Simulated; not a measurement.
# 1T-VS2 monolayer in a perpendicular field

Aim: how the 1T-VS2 monolayer screens a field along its normal, and what the field does to its bands. A positive field points along +c.

Program: an electronic-structure code. Level of theory: plane-wave DFT, PBE-D3(BJ), built-in PAW (set soft_1); PAW set soft_1. Results are calculated unless marked as measured.

## (1) The structure

The cell holds 3 atoms: 2 S and 1 V. Cell: a = 3.170 Å, b = 3.170 Å, c = 37.448 Å, α = 90.0°, β = 90.0°, γ = 120.0°. Vacuum lies along c.

## (2) Relaxing the slab

The starting cell is a guess, so the in-plane lattice and the atoms are relaxed first, with the slab cut off from its images along the normal.

The input, input.yaml:

```yaml
crystal:
  lattice:
    - [3.17, 0.0, 0.0]
    - [-1.585, 2.74530053, 0.0]
    - [0.0, 0.0, 37.4484923681]
  atoms:
    - { symbol: S, position: [0.6666666667, 0.3333333333, 0.4566271943] }
    - { symbol: V, position: [0.0, 0.0, 0.5], spin: 1.0 }
    - { symbol: S, position: [0.3333333333, 0.6666666667, 0.5433728057] }
  periodic: [true, true, false]
magnetization:
  spin_polarized: true
kpoints:
  mp_grid: { grid: [12, 12, 1] }
hamiltonian:
  xc: pbe
  dispersion: d3bj
  pseudopotentials: { kind: paw, paw: { folder: soft_1 } }
scf:
  occupations: { method: fermi_dirac, width: 0.05 }
  convergence: { dr2_threshold: 1.0e-09 }
relax:
  f_tol: 0.004
  max_steps: 90
  cell: {}
output:
  write_potential: true
  write_density: true
  volumetric_format: npy
```

The run is started by

```
> dft run input.yaml --threads 2 --pin off --max-ram 3072MiB --backend cpu --events-out ev --progress --plain --runs-dir out
```

Numbers of over 12 decimals in the logs are rounded to 6 here.

What it wrote:

```text
Warning: relax.cell: scf.convergence.dr2_threshold = 1e-9 eV is looser than the 1.70918209669e-10 eV advised for a relaxation that steers and ends on the stress (1e-10 eV for each atom of the cell: 3, times the square of relax.cell.stress_2d_tol = 0.05 N/m over 13.2 Å (the atoms' height at the walk's start and 5 Å past either face), 3.774e-2 GPa, over a crystal's default 0.05). What an SCF threshold leaves in a stress goes as its square root, and in the free energy as the threshold itself, and one threshold admits the most on a small cell: [figures from the program's tests cut] Set scf.convergence.dr2_threshold to 1.70918209669e-10 eV or tighter. [rest of the remark cut]
Engine: dft, aarch64-unknown-linux-gnu
Pseudopotentials: kind: paw
Pseudopotential: S, paw, valence charge 6, recommended cutoff 420 eV (normal), soft_1/S.paw
Pseudopotential: V, paw, valence charge 13, recommended cutoff 420 eV (normal), soft_1/V.paw
Functional definition: PBE
  parameter kappa = 0.804
  parameter beta = 0.066725
  exchange = pbe_x(kappa = kappa, mu = beta*pi^2/3)
  correlation = pbe_c(beta = beta)
Crystal: 3 atoms, lattice volume = 325.899 Å³
Basis set: ecut = 420 eV, 6353 PW (Γ), exchange–correlation on 48×48×512 points (8 copies of the dense FFT grid, shifted against one another)
Bands: 17, of which v1, the nominal top of the filled ones, is band 13 counted from 1 (12 counted from 0)
Symmetry: 12 space group operations
Space group: P-3m1 (ITA 164), of the structure as read, at distance tolerance 6.9e-5 Å
Magnetic group: BNS 164.85 (UNI 1315), of the structure as read, at distance tolerance 6.9e-5 Å
k-points: 19 of 144
Non-local potential: S, projectors of the file, l = 0: 2, l = 1: 2, l = 2: 1
Non-local potential: V, projectors of the file, l = 0: 3, l = 1: 2, l = 2: 3, l = 3: 1
PAW form: soft (Blöchl's): semilocal exchange-correlation on the pseudo side does not see the compensation charge
PAW one-centre angular grid: S, 110 points (default); XC on 64 Gauss nodes
PAW one-centre angular grid: V, 590 points (default); XC on 64 Gauss nodes
Initial density: superposition of atomic densities (neutral atoms: chi_scale 0, normalization atom)
Starting moments: Σ|m| = 1 μB on 1 of 3 sites
Initial wavefunctions: pseudopotential atomic-orbital guess
Functional: x = pbe(κ = 0.804, μ = 0.219515), c = pbe(β = 0.066725)
SCF iter   1: F=—  HF=-4720.616012 eV  |F-HF|=—  |Δ(HF+E_count)|=         —  Δρ=1.46e-2 (↑1.46e-2 ↓1.05e-2)  dr2=2.33e0  dr2_m=4.86e-2  M=0.669 μB ∫|m|=0.921 μB  β_m=0.30  ethr=3.10e-3  ⟨swp⟩=18.1  Hψ=6768  notcnv=0
Mixer restart at iter 1: flushing history
preconditioner: auto → LDOS  [metal: Δε(μ)=0.105 eV  Ē_g=7.408 eV  σ=0.050 eV  W_gap=0.47  n_scr=20 (ndim 8)  ℏωp=8.5 eV  f_vac=0.799  D(μ)=1.28/eV (n_scr^D=10)]
spin=Collinear: LDOS preconditioning applied to the charge; magnetization (m = ρ↑ − ρ↓) channel mixes plain (no charge-response kernel on spin).
SCF iter   2: F=—  HF=-4719.839585 eV  |F-HF|=—  |Δ(HF+E_count)|=   7.76e-1  Δρ=7.58e-3 (↑7.58e-3 ↓5.69e-3)  dr2=5.65e-1  dr2_m=1.94e-2  M=0.672 μB ∫|m|=0.934 μB  β_m=0.42  ethr=3.10e-3  ⟨swp⟩=2.9  Hψ=1524  notcnv=0  defer=1
SCF iter   3: F=—  HF=-4719.666603 eV  |F-HF|=—  |Δ(HF+E_count)|=   1.73e-1  Δρ=2.26e-3 (↑2.19e-3 ↓2.26e-3)  dr2=3.20e-2  dr2_m=3.35e-3  M=0.660 μB ∫|m|=0.930 μB  β_m=0.60  ethr=2.26e-3  ⟨swp⟩=3.7  Hψ=1399  notcnv=0  defer=1
SCF iter   4: F=—  HF=-4719.699835 eV  |F-HF|=—  |Δ(HF+E_count)|=         —  Δρ=1.81e-3 (↑1.81e-3 ↓1.67e-3)  dr2=7.29e-4  dr2_m=8.71e-3  M=0.566 μB ∫|m|=0.811 μB  β_m=0.60  ethr=1.28e-4  ⟨swp⟩=3.8  Hψ=1643  notcnv=0  defer=1
SCF iter   5: F=—  HF=-4719.699834 eV  |F-HF|=—  |Δ(HF+E_count)|=   8.83e-7  Δρ=9.62e-4 (↑8.72e-4 ↓9.62e-4)  dr2=2.46e-4  dr2_m=2.46e-3  M=0.551 μB ∫|m|=0.788 μB  β_m=0.80  ethr=2.92e-6  ⟨swp⟩=3.5  Hψ=1446  notcnv=0  defer=1
SCF iter   6: F=—  HF=-4719.699951 eV  |F-HF|=—  |Δ(HF+E_count)|=   1.17e-4  Δρ=4.63e-4 (↑4.63e-4 ↓4.43e-4)  dr2=6.27e-6  dr2_m=6.10e-4  M=0.516 μB ∫|m|=0.734 μB  β_m=0.90  ethr=9.83e-7  ⟨swp⟩=3.1  Hψ=1359  notcnv=0  defer=1
SCF iter   7: F=—  HF=-4719.700068 eV  |F-HF|=—  |Δ(HF+E_count)|=   1.17e-4  Δρ=5.74e-5 (↑5.74e-5 ↓4.25e-5)  dr2=1.73e-5  dr2_m=4.40e-6  M=0.461 μB ∫|m|=0.656 μB  β_m=0.91  ethr=2.51e-8  ⟨swp⟩=5.8  Hψ=2285  notcnv=0  defer=1
SCF iter   8: F=—  HF=-4719.700079 eV  |F-HF|=—  |Δ(HF+E_count)|=   1.09e-5  Δρ=3.52e-5 (↑3.52e-5 ↓1.90e-5)  dr2=5.26e-6  dr2_m=1.60e-6  M=0.458 μB ∫|m|=0.653 μB  β_m=0.87  ethr=2.51e-8  ⟨swp⟩=3.2  Hψ=1338  notcnv=0  defer=1
SCF iter   9: F=—  HF=-4719.700079 eV  |F-HF|=—  |Δ(HF+E_count)|=   1.58e-7  Δρ=1.55e-5 (↑1.55e-5 ↓1.23e-5)  dr2=4.07e-7  dr2_m=5.03e-7  M=0.456 μB ∫|m|=0.651 μB  β_m=0.93  ethr=2.11e-8  ⟨swp⟩=3.1  Hψ=1339  notcnv=0  defer=1
SCF iter  10: F=—  HF=-4719.700080 eV  |F-HF|=—  |Δ(HF+E_count)|=   1.10e-6  Δρ=4.48e-6 (↑4.48e-6 ↓3.04e-6)  dr2=4.91e-8  dr2_m=3.64e-8  M=0.454 μB ∫|m|=0.648 μB  β_m=0.96  ethr=1.63e-9  ⟨swp⟩=3.1  Hψ=1442  notcnv=0  defer=1
SCF iter  11: F=—  HF=-4719.700080 eV  |F-HF|=—  |Δ(HF+E_count)|=   1.50e-7  Δρ=3.81e-7 (↑3.81e-7 ↓3.08e-7)  dr2=2.94e-10  dr2_m=2.40e-10  M=0.453 μB ∫|m|=0.648 μB  β_m=0.98  ethr=1.96e-10  ⟨swp⟩=3.2  Hψ=1425  notcnv=0  defer=1
SCF iter  12: F=-4719.700080 eV  HF=-4719.700080 eV  |F-HF|=1.42e-9  |Δ(HF+E_count)|=   4.47e-9  Δρ=3.11e-7 (↑3.11e-7 ↓1.44e-7)  dr2=6.61e-10  dr2_m=3.72e-11  M=0.453 μB ∫|m|=0.648 μB  ethr=1.18e-12  ⟨swp⟩=8.1  Hψ=5076  notcnv=0
SCF 1 converged in 12 iterations: F = -4719.700080 eV  dr2 = 6.61e-10
  greatest PAW one-centre occupation: 1.000 electrons in one spin orbital (limit 2), on the V atom at site 1 (counted from 0), in its partial waves of l = 0
relax step   1: F+E_penalty+E_count = -4719.70008025 eV  Δ(F+E_penalty+E_count) = +0.000e0 eV  max|allowed force component| = 1.976e0 eV/Å  Δτ_max = 0.0000 Å  P = -4.610 N/m  Ω = 325.899 Å³  fix = [c, alpha, beta]  reactions: c +0.000 N/m  (12 SCF iters, accepted)
Crystal: 3 atoms, lattice volume = 333.192 Å³
Basis set: ecut = 420 eV, 6617 PW (Γ), exchange–correlation on 48×48×512 points (8 copies of the dense FFT grid, shifted against one another)
Initial density: handed on by an earlier stage of this run
Starting moments: Σ|m| = 1 μB on 1 of 3 sites; this step starts from the density that it was given
Initial wavefunctions: those handed on with the density
iter 1 solved again at ethr=1.43e-4 eV; its pass at ethr=3.10e-3 eV (dr2=3.57e-2 eV) is discarded
[...]
SCF iter   7: F=—  HF=-4720.035033 eV  |F-HF|=—  |Δ(HF+E_count)|=   2.12e-7  Δρ=7.58e-6 (↑4.98e-6 ↓7.58e-6)  dr2=4.73e-8  dr2_m=1.05e-7  M=0.226 μB ∫|m|=0.316 μB  β_m=0.97  ethr=1.68e-10  ⟨swp⟩=4.5  Hψ=1736  notcnv=0
SCF iter   8: F=—  HF=-4720.035033 eV  |F-HF|=—  |Δ(HF+E_count)|=   1.29e-7  Δρ=2.56e-6 (↑2.05e-6 ↓2.56e-6)  dr2=5.10e-9  dr2_m=1.49e-8  M=0.227 μB ∫|m|=0.317 μB  β_m=0.98  ethr=1.68e-10  ⟨swp⟩=3.4  Hψ=1423  notcnv=0
SCF iter   9: F=—  HF=-4720.035033 eV  |F-HF|=—  |Δ(HF+E_count)|=   1.80e-7  Δρ=3.05e-7 (↑2.64e-7 ↓3.05e-7)  dr2=3.65e-10  dr2_m=1.34e-10  M=0.227 μB ∫|m|=0.317 μB  β_m=0.99  ethr=2.04e-11  ⟨swp⟩=4.5  Hψ=1754  notcnv=0
SCF iter  10: F=-4720.035033 eV  HF=-4720.035033 eV  |F-HF|=3.20e-10  |Δ(HF+E_count)|=   1.03e-8  Δρ=1.09e-7 (↑1.09e-7 ↓1.04e-7)  dr2=1.65e-10  dr2_m=2.71e-12  M=0.227 μB ∫|m|=0.318 μB  ethr=1.46e-12  ⟨swp⟩=8.4  Hψ=4938  notcnv=0
SCF 3 converged in 10 iterations: F = -4720.035033 eV  dr2 = 1.65e-10
relax step   3: F+E_penalty+E_count = -4720.03503259 eV  Δ(F+E_penalty+E_count) = -3.018e-2 eV  max|allowed force component| = 6.619e-2 eV/Å  Δτ_max = 0.0437 Å  P = -0.967 N/m  Ω = 324.726 Å³  energy of the carried Pulay correction = +6.908e-5 eV  fix = [c, alpha, beta]  reactions: c -0.000 N/m  (10 SCF iters, accepted)
[...]
relax step   4: F+E_penalty+E_count = -4720.03891861 eV  Δ(F+E_penalty+E_count) = -3.886e-3 eV  max|allowed force component| = 2.080e-2 eV/Å  Δτ_max = 0.0052 Å  P = -0.073 N/m  Ω = 320.087 Å³  energy of the carried Pulay correction = +3.447e-4 eV  fix = [c, alpha, beta]  reactions: c -0.000 N/m  (10 SCF iters, accepted)
[...]
relax step   5: F+E_penalty+E_count = -4720.03896113 eV  Δ(F+E_penalty+E_count) = -4.252e-5 eV  max|allowed force component| = 5.476e-4 eV/Å  Δτ_max = 0.0011 Å  P = +0.001 N/m  Ω = 319.920 Å³  energy of the carried Pulay correction = +3.547e-4 eV  fix = [c, alpha, beta]  reactions: c +0.000 N/m  (9 SCF iters, accepted)
Initial wavefunctions: pseudopotential atomic-orbital guess (no wavefunctions were taken with the density)
iter 1 solved again at ethr=3.10e-7 eV; its pass at ethr=3.10e-3 eV (dr2=7.75e-5 eV) is discarded
SCF iter   1: F=—  HF=-4720.038481 eV  |F-HF|=—  |Δ(HF+E_count)|=         —  Δρ=8.82e-6 (↑8.82e-6 ↓8.31e-6)  dr2=1.28e-6  dr2_m=6.97e-10  M=0.206 μB ∫|m|=0.286 μB  β_m=0.65  ethr=3.10e-7  ⟨swp⟩=5.6  Hψ=9718  notcnv=0
preconditioner: auto → LDOS  [metal: Δε(μ)=0.068 eV  Ē_g=7.316 eV  σ=0.050 eV  W_gap=0.31  n_scr=18 (ndim 8)  ℏωp=8.6 eV  f_vac=0.813  D(μ)=1.81/eV (n_scr^D=12)]
spin=Collinear: LDOS preconditioning applied to the charge; magnetization (m = ρ↑ − ρ↓) channel mixes plain (no charge-response kernel on spin).
SCF iter   2: F=—  HF=-4720.038483 eV  |F-HF|=—  |Δ(HF+E_count)|=   2.77e-6  Δρ=4.87e-6 (↑4.87e-6 ↓4.16e-6)  dr2=2.03e-7  dr2_m=5.87e-10  M=0.206 μB ∫|m|=0.286 μB  β_m=0.53  ethr=5.11e-9  ⟨swp⟩=3.2  Hψ=1427  notcnv=0
SCF iter   3: F=—  HF=-4720.038483 eV  |F-HF|=—  |Δ(HF+E_count)|=   1.12e-7  Δρ=1.50e-6 (↑1.50e-6 ↓1.50e-6)  dr2=2.72e-8  dr2_m=5.04e-12  M=0.206 μB ∫|m|=0.286 μB  β_m=0.58  ethr=8.14e-10  ⟨swp⟩=2.8  Hψ=1104  notcnv=0
SCF iter   4: F=—  HF=-4720.038484 eV  |F-HF|=—  |Δ(HF+E_count)|=   2.34e-7  Δρ=5.14e-7 (↑5.14e-7 ↓4.93e-7)  dr2=1.08e-9  dr2_m=2.54e-12  M=0.206 μB ∫|m|=0.286 μB  β_m=0.63  ethr=1.09e-10  ⟨swp⟩=3.1  Hψ=1255  notcnv=0
SCF iter   5: F=—  HF=-4720.038484 eV  |F-HF|=—  |Δ(HF+E_count)|=   1.13e-7  Δρ=1.61e-7 (↑1.61e-7 ↓1.36e-7)  dr2=1.05e-10  dr2_m=2.12e-12  M=0.206 μB ∫|m|=0.286 μB  β_m=0.71  ethr=4.34e-12  ⟨swp⟩=3.1  Hψ=1360  notcnv=0
SCF iter   6: F=-4720.038484 eV  HF=-4720.038484 eV  |F-HF|=3.64e-12  |Δ(HF+E_count)|=   1.95e-8  Δρ=3.12e-8 (↑3.12e-8 ↓2.08e-8)  dr2=4.56e-12  dr2_m=3.88e-13  M=0.206 μB ∫|m|=0.286 μB  ethr=1.00e-12  ⟨swp⟩=10.9  Hψ=5199  notcnv=0
SCF 6 converged in 6 iterations: F = -4720.038484 eV  dr2 = 4.56e-12
relax step   6: F+E_penalty+E_count = -4720.03848380 eV  Δ(F+E_penalty+E_count) = +4.773e-4 eV  max|allowed force component| = 1.142e-4 eV/Å  Δτ_max = 0.0000 Å  P = +0.013 N/m  Ω = 319.920 Å³  fix = [c, alpha, beta]  reactions: c +0.000 N/m  stress off target by 1.34e-2 N/m on what of the cell is left free  SCF on the basis re-selected at this cell (its energy is not comparable with the rows above)  (6 SCF iters)
basis re-selected at this cell: Δ(F+E_penalty+E_count) = +4.773e-4 eV, ΔP = +0.013 N/m vs the last step (what re-selecting the basis moved, of the pressure what is left beyond the Pulay correction that the steps carried, after the strain that the cell walked since its last selection, with what the two solves' SCF thresholds leave and, on support functions, any second-order correction that the steps lacked; it is no m [...]
WARN: The output density's exchange-correlation potential varies sharply where the density is thin. Do not read a vacuum level from v_tot or v_xc, or from such a field of the output density. On a cell that repeats whose density bears no net charge and no dipole along the vacuum's axis use v_es (v_loc + v_h of the components); under efield.dipole_correction with no amplitude use v_es + v_field, which holds any externa [...]
SCF converged after 6 iterations
Magnetization: 0.2057 μB (12.6029 up, 12.3971 down)
Absolute magnetization: 0.2860 μB (∫|ρ↑−ρ↓|, with the PAW one-centre terms)
Spin contamination: 0.0026 ħ² per cell (⟨S²⟩ above its minimum at these occupations)
Per-site moments (μB) at R_I (Å): [(-0.012502, 0.964705), (0.192447, 0.964705), (-0.012502, 0.964705)]
Free energy (F): -4720.038484 eV
Harris-Foulkes:  -4720.038484 eV  (|F-HF|=3.64e-12)
Internal energy: -4720.023107 eV  (E = F + TS)
E sigma→0 (E₀):  -4720.030795 eV
Entropy (-TS):   -0.015377 eV (-5.126 meV/atom)
Fermi energy:    -5.473532 eV
--- Per-component energies (eV) ---
  E_band       = -589.215598
  E_kinetic    = 507.469972
  E_local      = -54827.428915  (includes V_loc(G=0)·N_el)
  E_nonlocal   = 149.315819
  E_hartree    = 27061.866806
  E_xc         = -293.169816
  E_vxc        = -311.385760  (∫ρ·V_xc dr)
  E_paw        = -2342.069232  (= ΣΔE_a)
  E_vpaw       = -230.921373  (= ΣTr[D̂ρ^β])
  E_aug_tail   = 0.001028  (compensation charges beyond the density's cutoff)
  E_ewald      = 25024.895763
  E_disp       = -0.904533  (pairwise vdW)
  E_smearing   = -0.015377  (= −TS)
  E_closure    = 0.000000  (closes the sum)
  Σ components = -4720.038484   (vs F -4720.038484, Δ=0.00e0)
--- Forces (eV/Å), atoms counted from 1 ---
  atom   1  S     -0.00000000     0.00000000     0.00011415
  atom   2  V      0.00000000     0.00000000     0.00000000
  atom   3  S      0.00000000     0.00000000    -0.00011415
  max |Σ_I F_I| component: 2.71e-20 eV/Å
--- 2D stress c σ (N/m, compression-positive) ---
        0.013378       0.000000      -0.000000
       -0.000000       0.013378       0.000000
       -0.000000       0.000000       0.000000
  P = ½ c Tr σ = 0.0134 N/m
--- Band table (eV; the first three rows and the last of 38) ---
  k-point 0 ↑: bands = [... 9 lower, -7.6996, -5.6529, -5.6529, -5.4568, -4.8720, -4.8720, -2.0018, -2.0018]
  k-point 1 ↑: bands = [... 9 lower, -7.3445, -6.2022, -5.9621, -5.5388, -4.7157, -4.6203, -2.3744, -2.0879]
  k-point 2 ↑: bands = [... 9 lower, -7.4997, -6.9896, -6.4054, -5.6694, -4.5282, -4.3488, -2.9313, -2.2330]
  k-point 18 ↓: bands = [... 9 lower, -8.9189, -8.4025, -8.4025, -4.3282, -4.3282, -4.3155, -2.5613, -2.5613]
  the weakly bound empty levels are not read free of the cell's end (no_gap_told)
--- Relaxed structure (5 steps of the walk, 5 accepted, 1 SCFs on fresh bases) ---
  F+E_penalty+E_count = -4720.03848380 eV   max|allowed force component| = 1.142e-4 eV/Å   (the final SCF, on the basis selected at the relaxed cell)
  cell:  # Å, volume = 319.9205 Å³
    - [3.140787, 0.0, 0]
    - [-1.570394, 2.720002, 0]
    - [0, 0, 37.4484923681]
  atoms:
    - { symbol: S, position: [0.666667, 0.333333, 0.460562] }
    - { symbol: V, position: [0, 0, 0.5] }
    - { symbol: S, position: [0.333333, 0.666667, 0.539438] }
```

Wall time 51 s (2 threads of Arm Neoverse V1, shared host); peak memory 0.65 GiB; 99 s of CPU time.

Step by step:

```
step  energy less that of the first step (eV)  largest force component (eV/Å)  volume (Å³)
   1                                   0.0000                          1.9761       325.90
   2                                  -0.3048                          0.3653       333.19
   3                                  -0.3350                          0.0662       324.73
   4                                  -0.3388                          0.0208       320.09
   5                                  -0.3389                          0.0005       319.92
  6*                                  -0.3384                          0.0001       319.92
```

Relaxation steps marked * repeat the geometry before them on a plane-wave basis chosen anew for their cell, so energy and pressure can jump there.

Forces are held to the 12 operations that the run works with; a distortion that breaks them can't arise in this run.

```
cell as run  before  after  change
      a (Å)   3.170  3.141  -0.9 %
      b (Å)   3.170  3.141  -0.9 %
```

The atoms that moved most (Å, along periodic axes as changes of fractional coordinates times the final cell, across vacuum about the mean position):

```
atom     dx     dy      dz  length
  S3  0.000  0.000  -0.147   0.147
  S1  0.000  0.000   0.147   0.147
```

Final coordinates:

```xyz
3
Lattice="3.1408 0.0000 0.0000 -1.5704 2.7200 0.0000 0.0000 0.0000 37.4485" Properties=species:S:1:pos:R:3
S     1.5704    0.9067   17.2473
V     0.0000    0.0000   18.7242
S     0.0000    1.8133   20.2011
```

This step gave:

- energy at zero smearing: -4720.0308 eV
- total moment: 0.2057 μB
- site moments: -0.01250, 0.1924, -0.01250 μB

Site moment by atom:

```
atom  site moment (μB)
  S1            -0.013
  V2             0.192
  S3            -0.013
```

The lattice constant a goes from 3.170 to 3.141 Å.

(Part 1 of 3 ends here.)

[Logs are printed without paths, hosts, clocks, repeated set-up lines and the standing remarks that a program may print on its own settings, such as how far it seeks lower states.]

[Hosts, paths, dates, database ids (printed as entryN), source tags and the programs' standing remarks are cut or masked in the printed files.]

[Maps of the electrostatic potential energy from the program leave out the sawtooth potential of an applied field or a dipole correction, so their vacuum need not be flat; planar profiles and work functions include it.]
